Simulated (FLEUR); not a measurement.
# Magnetic state of NaTiO2 from several starts, part 2 of 3

Aim: find out whether NaTiO2 carries moments, and which collinear order costs least.

FLEUR MaX-R8.1; LDA (VWN) with U = 2.4 eV on Ti d; all-electron FLAPW, Dirac cores, scalar-relativistic bands.

So far. Step 2 (Order 1, typed as ferro +): After 29 cycles the largest moment stands at 0.820 μB.

### Step 3. Start 2: antiferro q=(0,1/2,1/2) +-

Another pattern of signs weighs the neighbour shells otherwise.

This order needs a doubled cell of 8 atoms. The mesh is halved along the doubled vector, so that both cells sample the same points. The k list default-1 (kpts.xml, not shown) is a Γ-centred 8×4×8 mesh.

Input file inp.xml:

```
<?xml version="1.0" encoding="UTF-8" standalone="no"?>
<fleurInput fleurInputVersion="0.39">
   <comment>
      NaTiO2
   </comment>
   <calculationSetup>
      <cutoffs Kmax="4.35" Gmax="13.0" GmaxXC="13.0" numbands="0"/>
      <scfLoop itmax="130" minDistance="0.0001" maxIterBroyd="15" imix="Anderson" alpha="0.05" precondParam="0.0" spinf="2.0" sdNocoIR="T"/>
      <coreElectrons ctail="T" frcor="F" kcrel="0" coretail_lmax="0"/>
      <xcFunctional name="vwn" relativisticCorrections="F"/>
      <magnetism jspins="2"/>
      <soc l_soc="F" theta="0.0" phi="0.0" spav="F"/>
      <expertModes spex="0" secvar="F"/>
      <geometryOptimization l_f="F" forcealpha="1.0" forcemix="BFGS" epsdisp="0.00001" epsforce="0.00001"/>
      <ldaU l_linMix="F" mixParam="0.05" spinf="1.0"/>
   </calculationSetup>
   <cell>
      <bzIntegration valenceElectrons="66.0" mode="hist" fermiSmearingEnergy="0.00293995">
         <kPointListSelection listName="default-1"/>
         <xi:include xmlns:xi="http://www.w3.org/2001/XInclude" href="kpts.xml"> </xi:include>
      </bzIntegration>
      <xi:include xmlns:xi="http://www.w3.org/2001/XInclude" href="sym.xml"> </xi:include>
      <bulkLattice scale="1.0">
         <bravaisMatrix>
            <row-1>    2.8470452221828917     1.6437423253617418    10.2027173099788619</row-1>
            <row-2>   -5.6940904443657834     3.2874846507612783    20.4054346199955177</row-2>
            <row-3>   -2.8470452221639944    -1.6437423255318171    20.4054346199577239</row-3>
         </bravaisMatrix>
      </bulkLattice>
   </cell>
   <atomSpecies>
      <species name="Sodium (Na)" element="Na" atomicNumber="11">
         <mtSphere radius="2.8" gridPoints="925" logIncrement="0.012"/>
         <atomicCutoffs lmax="10" lnonsphr="8"/>
         <electronConfig flipSpins="F">
            <coreConfig>(1s1/2)</coreConfig>
            <valenceConfig>(2s1/2) (2p1/2) (2p3/2) (3s1/2)</valenceConfig>
            <stateOccupation state="(3s1/2)" spinUp="0.500000" spinDown="0.500000"/>
         </electronConfig>
         <energyParameters s="3" p="3" d="3" f="4"/>
         <lo type="SCLO" l="0" n="2" eDeriv="0"/>
         <lo type="SCLO" l="1" n="2" eDeriv="0"/>
      </species>
      <species name="Titanium (1.002" element="Ti" atomicNumber="22">
         <mtSphere radius="2.44" gridPoints="807" logIncrement="0.015"/>
         <atomicCutoffs lmax="10" lnonsphr="8"/>
         <electronConfig flipSpins="F">
            <coreConfig>(1s1/2) (2s1/2) (2p1/2) (2p3/2)</coreConfig>
            <valenceConfig>(3s1/2) (3p1/2) (3p3/2) (4s1/2) (3d3/2) (3d5/2)</valenceConfig>
            <stateOccupation state="(3d3/2)" spinUp="0.4" spinDown="0.4"/>
            <stateOccupation state="(3d5/2)" spinUp="1.101" spinDown="0.099"/>
         </electronConfig>
         <energyParameters s="4" p="4" d="3" f="4"/>
         <ldaU l="2" U="2.4" J="0.0" l_amf="F"/>
         <lo type="SCLO" l="0" n="3" eDeriv="0"/>
         <lo type="SCLO" l="1" n="3" eDeriv="0"/>
      </species>
      <species name="Titanium (-1.002" element="Ti" atomicNumber="22">
         <mtSphere radius="2.44" gridPoints="807" logIncrement="0.015"/>
         <atomicCutoffs lmax="10" lnonsphr="8"/>
         <electronConfig flipSpins="F">
            <coreConfig>(1s1/2) (2s1/2) (2p1/2) (2p3/2)</coreConfig>
            <valenceConfig>(3s1/2) (3p1/2) (3p3/2) (4s1/2) (3d3/2) (3d5/2)</valenceConfig>
            <stateOccupation state="(3d3/2)" spinUp="0.4" spinDown="0.4"/>
            <stateOccupation state="(3d5/2)" spinUp="0.099" spinDown="1.101"/>
         </electronConfig>
         <energyParameters s="4" p="4" d="3" f="4"/>
         <ldaU l="2" U="2.4" J="0.0" l_amf="F"/>
         <lo type="SCLO" l="0" n="3" eDeriv="0"/>
         <lo type="SCLO" l="1" n="3" eDeriv="0"/>
      </species>
      <species name="Oxygen (O)" element="O" atomicNumber="8">
         <mtSphere radius="1.38" gridPoints="457" logIncrement="0.023"/>
         <atomicCutoffs lmax="6" lnonsphr="4"/>
         <electronConfig flipSpins="F">
            <coreConfig>(1s1/2)</coreConfig>
            <valenceConfig>(2s1/2) (2p1/2) (2p3/2)</valenceConfig>
            <stateOccupation state="(2p1/2)" spinUp="0.666667" spinDown="0.666667"/>
            <stateOccupation state="(2p3/2)" spinUp="1.333333" spinDown="1.333333"/>
         </electronConfig>
         <energyParameters s="2" p="2" d="3" f="4"/>
      </species>
   </atomSpecies>
   <atomGroups>
      <atomGroup species="Sodium (Na)">
         <relPos label="                   1">.0000000000 .0000000000 .0000000000</relPos>
         <force calculate="T" relaxXYZ="TTT"/>
      </atomGroup>
      <atomGroup species="Sodium (Na)">
         <relPos label="                   2">.0000000000 1.000/2.000 .0000000000</relPos>
         <force calculate="T" relaxXYZ="TTT"/>
      </atomGroup>
      <atomGroup species="Titanium (1.002">
         <relPos label="                   3">1.000/2.000 .0000000000 1.000/2.000</relPos>
         <force calculate="T" relaxXYZ="TTT"/>
      </atomGroup>
      <atomGroup species="Titanium (-1.002">
         <relPos label="                   4">1.000/2.000 1.000/2.000 1.000/2.000</relPos>
         <force calculate="T" relaxXYZ="TTT"/>
      </atomGroup>
      <atomGroup species="Oxygen (O)">
         <relPos label="                   5">-.2361963900 .0000000000 -.2361963900</relPos>
         <relPos label="                   7">.2361963900 .0000000000 .2361963900</relPos>
         <force calculate="T" relaxXYZ="TTT"/>
      </atomGroup>
      <atomGroup species="Oxygen (O)">
         <relPos label="                   6">-.2361963900 1.000/2.000 -.2361963900</relPos>
         <relPos label="                   8">.2361963900 1.000/2.000 .2361963900</relPos>
         <force calculate="T" relaxXYZ="TTT"/>
      </atomGroup>
   </atomGroups>
   <output dos="F" band="F" slice="F">
      <bandDOS minEnergy="-.5*Htr" maxEnergy="0.5*Htr" sigma="0.015" storeEVData="T"/>
      <plotting iplot="0" polar="F">
         <plot TwoD="T" vec1="  1.0  0.0  0.0" vec2="  0.0  1.0  0.0" vec3="  0.0  0.0  1.0" zero="  0.0  0.0  0.0" file="plot"/>
      </plotting>
      <moessbauerParams electricFieldGradient="F" isomerShift="F" coreHyperfine="F" valenceHyperfine="F"/>
   </output>
</fleurInput>
```

Input file crystal.txt:

```
NaTiO2
&input film=F cartesian=F /
1.50659145001  0.86983097919  5.39904548980
-3.01318290002  1.73966195840  10.79809097962
-1.50659145000  -0.86983097928  10.79809097960
1.8897261246
1.0 1.0 1.0

8
11 0.00000000000  0.00000000000  0.00000000000
11 0.00000000000  0.50000000000  0.00000000000
22 0.50000000000  0.00000000000  0.50000000000 : 1.002
22 0.50000000000  0.50000000000  0.50000000000 : -1.002
8 0.76380361000  0.00000000000  0.76380361000
8 0.76380361000  0.50000000000  0.76380361000
8 0.23619639000  0.00000000000  0.23619639000
8 0.23619639000  0.50000000000  0.23619639000

&kpt div1=8 div2=4 div3=8 gamma=T /
```

Started as:

```bash
> OMP_NUM_THREADS=1 inpgen -f crystal.txt > inpgen.log  # inp.xml is then edited as shown
> OMP_NUM_THREADS=1 mpirun -n 4 fleur_MPI > fleur.log
```

The log of the run:

```text
[banner, memory and clock lines left out]
Welcome to FLEUR        (www.flapw.de)
      MaX-Release 8.1          (www.max-centre.eu)

 ========== k-point set info ==========
 Selected k-point list: default-1
 k-point list type: mesh
 8 x 4 x 8
 Number of k points: 132

 [... set-up left out ...]
 no density matrix found ... skipping LDA+U
 Reset of history
 Iteration:     1   Distance:      26.39978048 me/bohr^3
 Iteration:     2   Distance:      23.36628101 me/bohr^3
 Iteration:     3   Distance:      19.63467473 me/bohr^3
 Iteration:     4   Distance:       9.02938855 me/bohr^3
 Iteration:     5   Distance:       9.04879347 me/bohr^3
 Iteration:     6   Distance:       2.58767005 me/bohr^3
 Iteration:     7   Distance:       1.39212883 me/bohr^3
 Iteration:     8   Distance:       1.11208129 me/bohr^3
[... lines left out ...]
 Iteration:    17   Distance:       0.04256305 me/bohr^3
 Iteration:    18   Distance:       0.03798462 me/bohr^3
 Iteration:    19   Distance:       0.04771905 me/bohr^3
 Iteration:    20   Distance:       0.02968492 me/bohr^3
 Iteration:    21   Distance:       0.05293279 me/bohr^3
 Iteration:    22   Distance:       0.03433346 me/bohr^3

--- out.xml (last complete iteration) ---
<iteration numberForCurrentRun="   22" overallNumber="   22">
         [... left out ...]
         <bandgap value="0.0071051618" units="eV"/>
         <sumValenceSingleParticleEnergies value="-21.8665790075" units="Htr"/>
         <FermiEnergy value="0.4753704077" units="Htr"/>
         [... left out ...]
         <magneticMomentsInMTSpheres units="muBohr">
            <globalMagMoment atomType="1" vec="0.00000   0.00000   0.00194"/>
            <globalMagMoment atomType="2" vec="0.00000   0.00000  -0.00194"/>
            <globalMagMoment atomType="3" vec="0.00000   0.00000   0.41195"/>
            <globalMagMoment atomType="4" vec="0.00000   0.00000  -0.41208"/>
            <globalMagMoment atomType="5" vec="0.00000   0.00000  -0.00455"/>
            <globalMagMoment atomType="6" vec="0.00000   0.00000   0.00455"/>
         </magneticMomentsInMTSpheres>
         [... left out ...]
         <totalEnergy value="    -2326.9941594720" units="Htr">
            <sumOfEigenvalues value="    -1290.7045547022">
               <coreElectrons value="-1268.8379756947"/>
               <valenceElectrons value="-21.8665790075"/>
            </sumOfEigenvalues>
         [... left out ...]
            <freeEnergy value="-2326.9966341199"/>
            <extrapolationTo0K value="-2326.9953967959"/>
         </totalEnergy>
         [... left out ...]
         <ldaUDensityMatrixConvergence>
            <distance spin="1" distance="0.003961"/>
            <distance spin="2" distance="0.003899"/>
         </ldaUDensityMatrixConvergence>
         <densityConvergence units="me/bohr^3">
            <chargeDensity spin="1" distance="0.0183551736"/>
            <chargeDensity spin="2" distance="0.0175676006"/>
            <overallChargeDensity distance="0.0343334565"/>
            <spinDensity distance="0.0105962138"/>
         </densityConvergence>
      </iteration>
```

The job ended after 8.8 min (4 MPI ranks of Intel Xeon 6975P-C (Granite Rapids), shared host; peak memory 1.1 GiB).

The run was cut off at its time limit.

After 22 cycles the density distance stands at 0.034 me/bohr³, above the threshold of 0.0001.

### Step 4. Run 3 (antiferro q=(1/2,1/2,1/2) +-)

Reversing part of the moments tests the sign of the couplings between them.

The cell is doubled to 8 atoms to hold this order. The mesh is halved along the doubled vector, so that both cells sample the same points. The k list default-1 (kpts.xml, not shown) is a Γ-centred 4×8×8 mesh.

inp.xml: that of step 3 with these lines changed.

```diff
@@ -24,5 +24,5 @@
          <bravaisMatrix>
-            <row-1>    2.8470452221828917     1.6437423253617418    10.2027173099788619</row-1>
-            <row-2>   -5.6940904443657834     3.2874846507612783    20.4054346199955177</row-2>
-            <row-3>   -2.8470452221639944    -1.6437423255318171    20.4054346199577239</row-3>
+            <row-1>    5.6940904443657834     3.2874846507612783    20.4054346199766208</row-1>
+            <row-2>   -0.0000000000188973     3.2874846507612783    20.4054346199766208</row-2>
+            <row-3>    2.8470452221639944    -1.6437423255318171    20.4054346199577239</row-3>
          </bravaisMatrix>
@@ -85,7 +85,4 @@
       <atomGroup species="Sodium (Na)">
-         <relPos label="                   1">.0000000000 .0000000000 .0000000000</relPos>
-         <force calculate="T" relaxXYZ="TTT"/>
-      </atomGroup>
-      <atomGroup species="Sodium (Na)">
-         <relPos label="                   2">.0000000000 1.000/2.000 .0000000000</relPos>
+         <relPos label="                   1">-1.000/4.000 .0000000000 .0000000000</relPos>
+         <relPos label="                   2">1.000/4.000 .0000000000 .0000000000</relPos>
          <force calculate="T" relaxXYZ="TTT"/>
@@ -93,3 +90,3 @@
       <atomGroup species="Titanium (1.002">
-         <relPos label="                   3">1.000/2.000 .0000000000 1.000/2.000</relPos>
+         <relPos label="                   3">1.000/2.000 1.000/2.000 1.000/2.000</relPos>
          <force calculate="T" relaxXYZ="TTT"/>
@@ -97,3 +94,3 @@
       <atomGroup species="Titanium (-1.002">
-         <relPos label="                   4">1.000/2.000 1.000/2.000 1.000/2.000</relPos>
+         <relPos label="                   4">.0000000000 1.000/2.000 1.000/2.000</relPos>
          <force calculate="T" relaxXYZ="TTT"/>
@@ -101,4 +98,4 @@
       <atomGroup species="Oxygen (O)">
-         <relPos label="                   5">-.2361963900 .0000000000 -.2361963900</relPos>
-         <relPos label="                   7">.2361963900 .0000000000 .2361963900</relPos>
+         <relPos label="                   5">.3680981950 -.2361963900 -.2361963900</relPos>
+         <relPos label="                   7">-.3680981950 .2361963900 .2361963900</relPos>
          <force calculate="T" relaxXYZ="TTT"/>
@@ -106,4 +103,4 @@
       <atomGroup species="Oxygen (O)">
-         <relPos label="                   6">-.2361963900 1.000/2.000 -.2361963900</relPos>
-         <relPos label="                   8">.2361963900 1.000/2.000 .2361963900</relPos>
+         <relPos label="                   6">-.1319018050 -.2361963900 -.2361963900</relPos>
+         <relPos label="                   8">.1319018050 .2361963900 .2361963900</relPos>
          <force calculate="T" relaxXYZ="TTT"/>
```

Input file crystal.txt:

```
NaTiO2
&input film=F cartesian=F /
3.01318290002  1.73966195840  10.79809097961
-0.00000000001  1.73966195840  10.79809097961
1.50659145000  -0.86983097928  10.79809097960
1.8897261246
1.0 1.0 1.0

8
11 0.00000000000  0.00000000000  0.00000000000
11 0.50000000000  0.00000000000  0.00000000000
22 0.75000000000  0.50000000000  0.50000000000 : 1.002
22 0.25000000000  0.50000000000  0.50000000000 : -1.002
8 0.61809819500  0.76380361000  0.76380361000
8 0.11809819500  0.76380361000  0.76380361000
8 0.88190180500  0.23619639000  0.23619639000
8 0.38190180500  0.23619639000  0.23619639000

&kpt div1=4 div2=8 div3=8 gamma=T /
```

The log of the run:

```text
[banner, memory and clock lines left out]
Welcome to FLEUR        (www.flapw.de)
      MaX-Release 8.1          (www.max-centre.eu)

 ========== k-point set info ==========
 Selected k-point list: default-1
 k-point list type: mesh
 0 x 0 x 0
 Number of k points: 80

 [... set-up left out ...]
 no density matrix found ... skipping LDA+U
 Reset of history
 Iteration:     1   Distance:      26.38135040 me/bohr^3
 Iteration:     2   Distance:      23.34665738 me/bohr^3
 Iteration:     3   Distance:      19.61594692 me/bohr^3
 Iteration:     4   Distance:       9.30114236 me/bohr^3
[...]
[... left out ...]
            <freeEnergy value="-2326.9989654147"/>
            <extrapolationTo0K value="-2326.9980017414"/>
         </totalEnergy>
         [... left out ...]
         <ldaUDensityMatrixConvergence>
            <distance spin="1" distance="0.000142"/>
            <distance spin="2" distance="0.000088"/>
         </ldaUDensityMatrixConvergence>
         <densityConvergence units="me/bohr^3">
            <chargeDensity spin="1" distance="0.0009114634"/>
            <chargeDensity spin="2" distance="0.0006804498"/>
            <overallChargeDensity distance="0.0014766157"/>
            <spinDensity distance="0.0006380920"/>
         </densityConvergence>
      </iteration>
```

Wall time 8.3 min (4 MPI ranks); peak memory 1 GiB.

The run was cut off at its time limit.

After 25 cycles the density distance stands at 0.0015 me/bohr³, still falling.

### Step 5. Start 4: antiferro q=(0,0,1/2) +-

An opposed order shows whether neighbours prefer unlike signs.

This order needs a doubled cell of 8 atoms. The mesh is halved along the doubled vector, so that both cells sample the same points. The k list default-1 (kpts.xml, not shown) is a Γ-centred 8×8×4 mesh.

inp.xml: that of step 4 with these lines changed.

```diff
@@ -24,5 +24,5 @@
          <bravaisMatrix>
-            <row-1>    5.6940904443657834     3.2874846507612783    20.4054346199766208</row-1>
-            <row-2>   -0.0000000000188973     3.2874846507612783    20.4054346199766208</row-2>
-            <row-3>    2.8470452221639944    -1.6437423255318171    20.4054346199577239</row-3>
+            <row-1>    2.8470452221639944     1.6437423253806391    10.2027173099788619</row-1>
+            <row-2>   -2.8470452221639944     1.6437423253806391    10.2027173099788619</row-2>
+            <row-3>    0.0000000000000000    -6.5749693019005013    20.4054346199577239</row-3>
          </bravaisMatrix>
@@ -85,4 +85,4 @@
       <atomGroup species="Sodium (Na)">
-         <relPos label="                   1">-1.000/4.000 .0000000000 .0000000000</relPos>
-         <relPos label="                   2">1.000/4.000 .0000000000 .0000000000</relPos>
+         <relPos label="                   1">.0000000000 .0000000000 -1.000/4.000</relPos>
+         <relPos label="                   2">.0000000000 .0000000000 1.000/4.000</relPos>
          <force calculate="T" relaxXYZ="TTT"/>
@@ -90,3 +90,3 @@
       <atomGroup species="Titanium (1.002">
-         <relPos label="                   3">1.000/2.000 1.000/2.000 1.000/2.000</relPos>
+         <relPos label="                   3">1.000/2.000 1.000/2.000 .0000000000</relPos>
          <force calculate="T" relaxXYZ="TTT"/>
@@ -94,3 +94,3 @@
       <atomGroup species="Titanium (-1.002">
-         <relPos label="                   4">.0000000000 1.000/2.000 1.000/2.000</relPos>
+         <relPos label="                   4">1.000/2.000 1.000/2.000 1.000/2.000</relPos>
          <force calculate="T" relaxXYZ="TTT"/>
@@ -98,4 +98,4 @@
       <atomGroup species="Oxygen (O)">
-         <relPos label="                   5">.3680981950 -.2361963900 -.2361963900</relPos>
-         <relPos label="                   7">-.3680981950 .2361963900 .2361963900</relPos>
+         <relPos label="                   5">-.2361963900 -.2361963900 .1319018050</relPos>
+         <relPos label="                   7">.2361963900 .2361963900 -.1319018050</relPos>
          <force calculate="T" relaxXYZ="TTT"/>
@@ -103,4 +103,4 @@
       <atomGroup species="Oxygen (O)">
-         <relPos label="                   6">-.1319018050 -.2361963900 -.2361963900</relPos>
-         <relPos label="                   8">.1319018050 .2361963900 .2361963900</relPos>
+         <relPos label="                   6">-.2361963900 -.2361963900 -.3680981950</relPos>
+         <relPos label="                   8">.2361963900 .2361963900 .3680981950</relPos>
          <force calculate="T" relaxXYZ="TTT"/>
```

Input file crystal.txt:

```
NaTiO2
&input film=F cartesian=F /
1.50659145000  0.86983097920  5.39904548980
-1.50659145000  0.86983097920  5.39904548980
0.00000000000  -3.47932391700  10.79809097960
1.8897261246
1.0 1.0 1.0

8
11 0.00000000000  0.00000000000  0.00000000000
11 0.00000000000  0.00000000000  0.50000000000
22 0.50000000000  0.50000000000  0.25000000000 : 1.002
22 0.50000000000  0.50000000000  0.75000000000 : -1.002
8 0.76380361000  0.76380361000  0.38190180500
8 0.76380361000  0.76380361000  0.88190180500
8 0.23619639000  0.23619639000  0.11809819500
8 0.23619639000  0.23619639000  0.61809819500

&kpt div1=8 div2=8 div3=4 gamma=T /
```

The log of the run:

```text
[banner, memory and clock lines left out]
Welcome to FLEUR        (www.flapw.de)
      MaX-Release 8.1          (www.max-centre.eu)

 ========== k-point set info ==========
 Selected k-point list: default-1
 k-point list type: mesh
 0 x 0 x 0
 Number of k points: 80

 [... set-up left out ...]
 no density matrix found ... skipping LDA+U
 Reset of history
 Iteration:     1   Distance:      26.40002818 me/bohr^3
 Iteration:     2   Distance:      23.36651986 me/bohr^3
 Iteration:     3   Distance:      19.63486472 me/bohr^3
 Iteration:     4   Distance:       9.02949809 me/bohr^3
[...]
[... left out ...]
            <freeEnergy value="-2326.9966115282"/>
            <extrapolationTo0K value="-2326.9953663213"/>
         </totalEnergy>
         [... left out ...]
         <ldaUDensityMatrixConvergence>
            <distance spin="1" distance="0.000011"/>
            <distance spin="2" distance="0.000011"/>
         </ldaUDensityMatrixConvergence>
         <densityConvergence units="me/bohr^3">
            <chargeDensity spin="1" distance="0.0000469956"/>
            <chargeDensity spin="2" distance="0.0000471696"/>
            <overallChargeDensity distance="0.0000828772"/>
            <spinDensity distance="0.0000447044"/>
         </densityConvergence>
      </iteration>
```

Wall time 6.5 min (4 MPI ranks); peak memory 0.8 GiB; 26 min of CPU time.

Numbers from this step:

```
free energy                                                       : -63320.8036 eV
program's band gap on this mesh (in a metal only a level spacing) : 0.01686 eV
magnetization                                                     : 0 μB
final state                                                       : antiferromagnetic
largest moment                                                    : 0.4093 μB
```

It lies 30.5 meV a seeded atom over the first start, and its largest moment is 0.409 μB against 0.820 μB.

[end of part 2 of 3]

[Logs and program files are shortened in this print: banners, set-up blocks, solver, clock and traceback lines can be left out without a mark of their own.]

[Logs are printed without paths, hosts, clocks, repeated set-up lines and the standing remarks that a program may print on its own settings, such as how far it seeks lower states.]

[Hosts, paths, dates, database ids (printed as entryN), source tags and the programs' standing remarks are cut or masked in the printed files.]

[Where a cell is said to come from a database of computed structures, the database is the Materials Project.]
